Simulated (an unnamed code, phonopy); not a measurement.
## SiBi (hypothetical): zero-point energy against volume, fitted and tested on a withheld row

System: SiBi (hypothetical), 1 Si and 1 Bi in the cell, space group Fm-3m. From the study “Grüneisen parameters and expansion of SiBi (hypothetical, Fm-3m)”.

Method: DFT PBEsol, scalar-relativistic, plane waves, PAW (unnamed code). Settings shared by all rows: cutoff 420 eV.

The table, with one value held back:

| volume (Å³/atom) | zero-point energy (meV/atom) |
| --- | --- |
| 23.635 | ? |
| 24 | 24.088 |
| 24.366 | 23.261 |
| 24.731 | 22.435 |
| 25.097 | 21.607 |
| 25.584 | 20.492 |

**Question.** Fit the rows given and predict the zero-point energy at volume = 23.635 Å³/atom.

**Law.** The zero-point energy is half the sum of ħω, so with a mean Grüneisen parameter its logarithm is a straight line in u = ln(V/24.731). In symbols, ln E_zp = c0 + c1 u, with zero-point energy in meV/atom.

**Fit.** Least squares on 5 rows: the means are 7.4560e-4 for u and 3.10642 for ln E_zp; the sums about the means are Sxx = 0.00248426 and Sxy = -0.00628059. So c1 = Sxy/Sxx = -2.52815 and c0 = 3.10642 − c1 × 7.4560e-4 = 3.1083.

| volume (Å³/atom) | u | ln E_zp | computed | fit | computed − fit |
| --- | --- | --- | --- | --- | --- |
| 24 | -0.030004 | 3.1817 | 24.088 | 24.1469 | -0.0589 |
| 24.366 | -0.014869 | 3.1468 | 23.261 | 23.2404 | 0.0206 |
| 24.731 | 0 | 3.1106 | 22.435 | 22.3830 | 0.0520 |
| 25.097 | 0.014691 | 3.0730 | 21.607 | 21.5669 | 0.0401 |
| 25.584 | 0.03391 | 3.0200 | 20.492 | 20.5440 | -0.0520 |

The slope gives a mean γ = −c1 = 2.53, weighted by frequency.

**Prediction.** At volume = 23.635 Å³/atom, u = -0.045329, the fit gives ln E_zp = 3.2229, so the law predicts 25.1008 meV/atom. The computed value is 24.920 meV/atom, 0.1808 below the prediction (0.7 % of it). The row lies beyond the fitted rows, so this is an extrapolation.

Wall times in the study that this comes from, which may hold more runs than are used here (unnamed code, PBEsol, SiBi, 2 atoms, cutoff 420 eV), all on 4 threads of Arm Neoverse V2, shared host:

| run | k-mesh | q-mesh | runs | wall time |
| --- | --- | --- | --- | --- |
| SCF | 6×6×6 | – | 1 | 0.38 s |
| cell relaxation | 12×12×12 | – | 2 | 2.9 to 3.6 s each |
| DFPT phonons | 12×12×12 | 4×4×4 | 6 | 3.4 to 3.6 min each |
| SCF | 12×12×12 | – | 5 | 0.73 to 0.77 s each |

[Hosts, paths, dates, database ids (printed as entryN), source tags and the programs' standing remarks are cut or masked in the printed files.]

[A step with changed settings may run another functional than the one named; its input shows which.]
